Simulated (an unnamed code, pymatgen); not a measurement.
## From a powder pattern to the unit cell

The list is the powder pattern of one crystalline phase, taken with Cu Kα1 X-rays, λ = 1.54056 Å. Its formula is K2RbBrCl2. Its calculated density is 2.41 g/cm³.

Simulated with pymatgen: kinematic powder X-ray diffraction, neutral independent atoms without anomalous dispersion, Lorentz-polarisation factor of an unpolarised beam without monochromator; isotropic B of 0.83 Å² (Rb), 0.92 Å² (Br), 0.89 Å² (K) and 0.88 Å² (Cl). Listed are lines of intensity 1 or more between 0° and 55°.

| 2θ (°) | I |
| --- | --- |
| 12.650 | 16.4 |
| 20.149 | 17.7 |
| 25.458 | 7.1 |
| 26.671 | 52.6 |
| 27.095 | 100.0 |
| 29.620 | 4.8 |
| 33.654 | 9.9 |
| 37.203 | 5.2 |
| 37.519 | 1.8 |
| 38.386 | 71.2 |
| 38.599 | 17.1 |
| 38.787 | 17.4 |
| 40.957 | 2.0 |
| 46.627 | 2.0 |
| 46.970 | 2.6 |
| 47.536 | 17.3 |
| 47.695 | 17.6 |
| 49.549 | 2.4 |
| 49.646 | 2.9 |
| 54.832 | 3.2 |
| 54.943 | 5.4 |

Q: What are the crystal system, the lattice parameters and the possible space groups?

A cell with orthorhombic axes accounts for every line: 1/d² = h²/a² + k²/b² + l²/c². Least squares over the listed lines gives 1/a² = 0.046459, 1/b² = 0.022416 and 1/c² = 0.005114 Å⁻².

```
2θ (°)  1/d² obs  hkl  1/d² calc
12.650   0.02046  002    0.02046
20.149   0.05157  101    0.05157
25.458   0.08183  004    0.08182
26.671   0.08966  020    0.08967
27.095   0.09248  103    0.09248
29.620   0.11012  022    0.11012
33.654   0.14124  121    0.14124
37.203   0.17149  024    0.17149
37.519   0.17431  105    0.17431
38.386   0.18215  123    0.18215
38.599   0.18410  006    0.18411
38.787   0.18583  200    0.18583
40.957   0.20629  202    0.20629
46.627   0.26398  125    0.26398
46.970   0.26766  204    0.26766
47.536   0.27377  026    0.27377
47.695   0.27550  220    0.27550
49.549   0.29596  222    0.29596
49.646   0.29704  107    0.29705
54.832   0.35732  224    0.35732
54.943   0.35866  040    0.35866
```

Cell: a = 4.6395 Å, b = 6.6791 Å, c = 13.9836 Å; volume 433.3 Å³. The axes may be named in another order, which changes the symbols below.

A caution: the listed lines alone also index on a primitive cell 2 times smaller. The lines that need the cell above are too weak to be listed or lie outside the range, so it follows only from the chemistry or from better data.

In the true cell: All indices obey h+k+l=2n, so the lattice is body-centred (I). The space group sets no further condition on zones or rows. Absences alone leave I222, I2_12_12_1, I2mm, Im2m, Imm2 and Immm; intensities must choose among them. The listed lines don't settle it: they also obey conditions that the true group lacks (for one, hkl: h+l=2n; 0kl: k=2n; hk0: k=2n), since the lines that break them are weak, overlapped or out of range. Groups such as Bb2b, Bbmb, Ic2a, Icma, Bb2_1m, Bbm2, Bbmm and Bm2_1b, each with conditions of its own, can't be excluded from this list.

Z = ρV/(1.6605 M) = 2.41 × 433.3/(1.6605 × 314.47) = 2.00, so Z = 2.

The pattern was computed from this structure, K2RbBrCl2, Immm (no. 71):

```csv
site,atom,x,y,z
2a,Rb,0,0,0
2d,Br,0,1/2,0
4i,K,0,0,0.6736
4j,Cl,1/2,0,0.8273
```

A made-up structure: cell and coordinates come from a PBE relaxation of a made-up starting structure.

What the underlying runs cost (K2RbBrCl2), all on 4 threads of Intel Xeon Platinum 8223CL at 3.00GHz (Skylake/Cascade Lake), shared host:

| program | run | level | atoms | k-mesh | cutoff | wall time |
| --- | --- | --- | --- | --- | --- | --- |
| pymatgen | X-ray powder pattern | – | – | – | – | 1.8 s |
| unnamed code | cell relaxation | PBE | 6 | 7×7×7 | 420 eV | 34 s |

[Logs are printed without paths, hosts, clocks, repeated set-up lines and the standing remarks that a program may print on its own settings, such as how far it seeks lower states.]

[A formula made up here can match a known compound.]
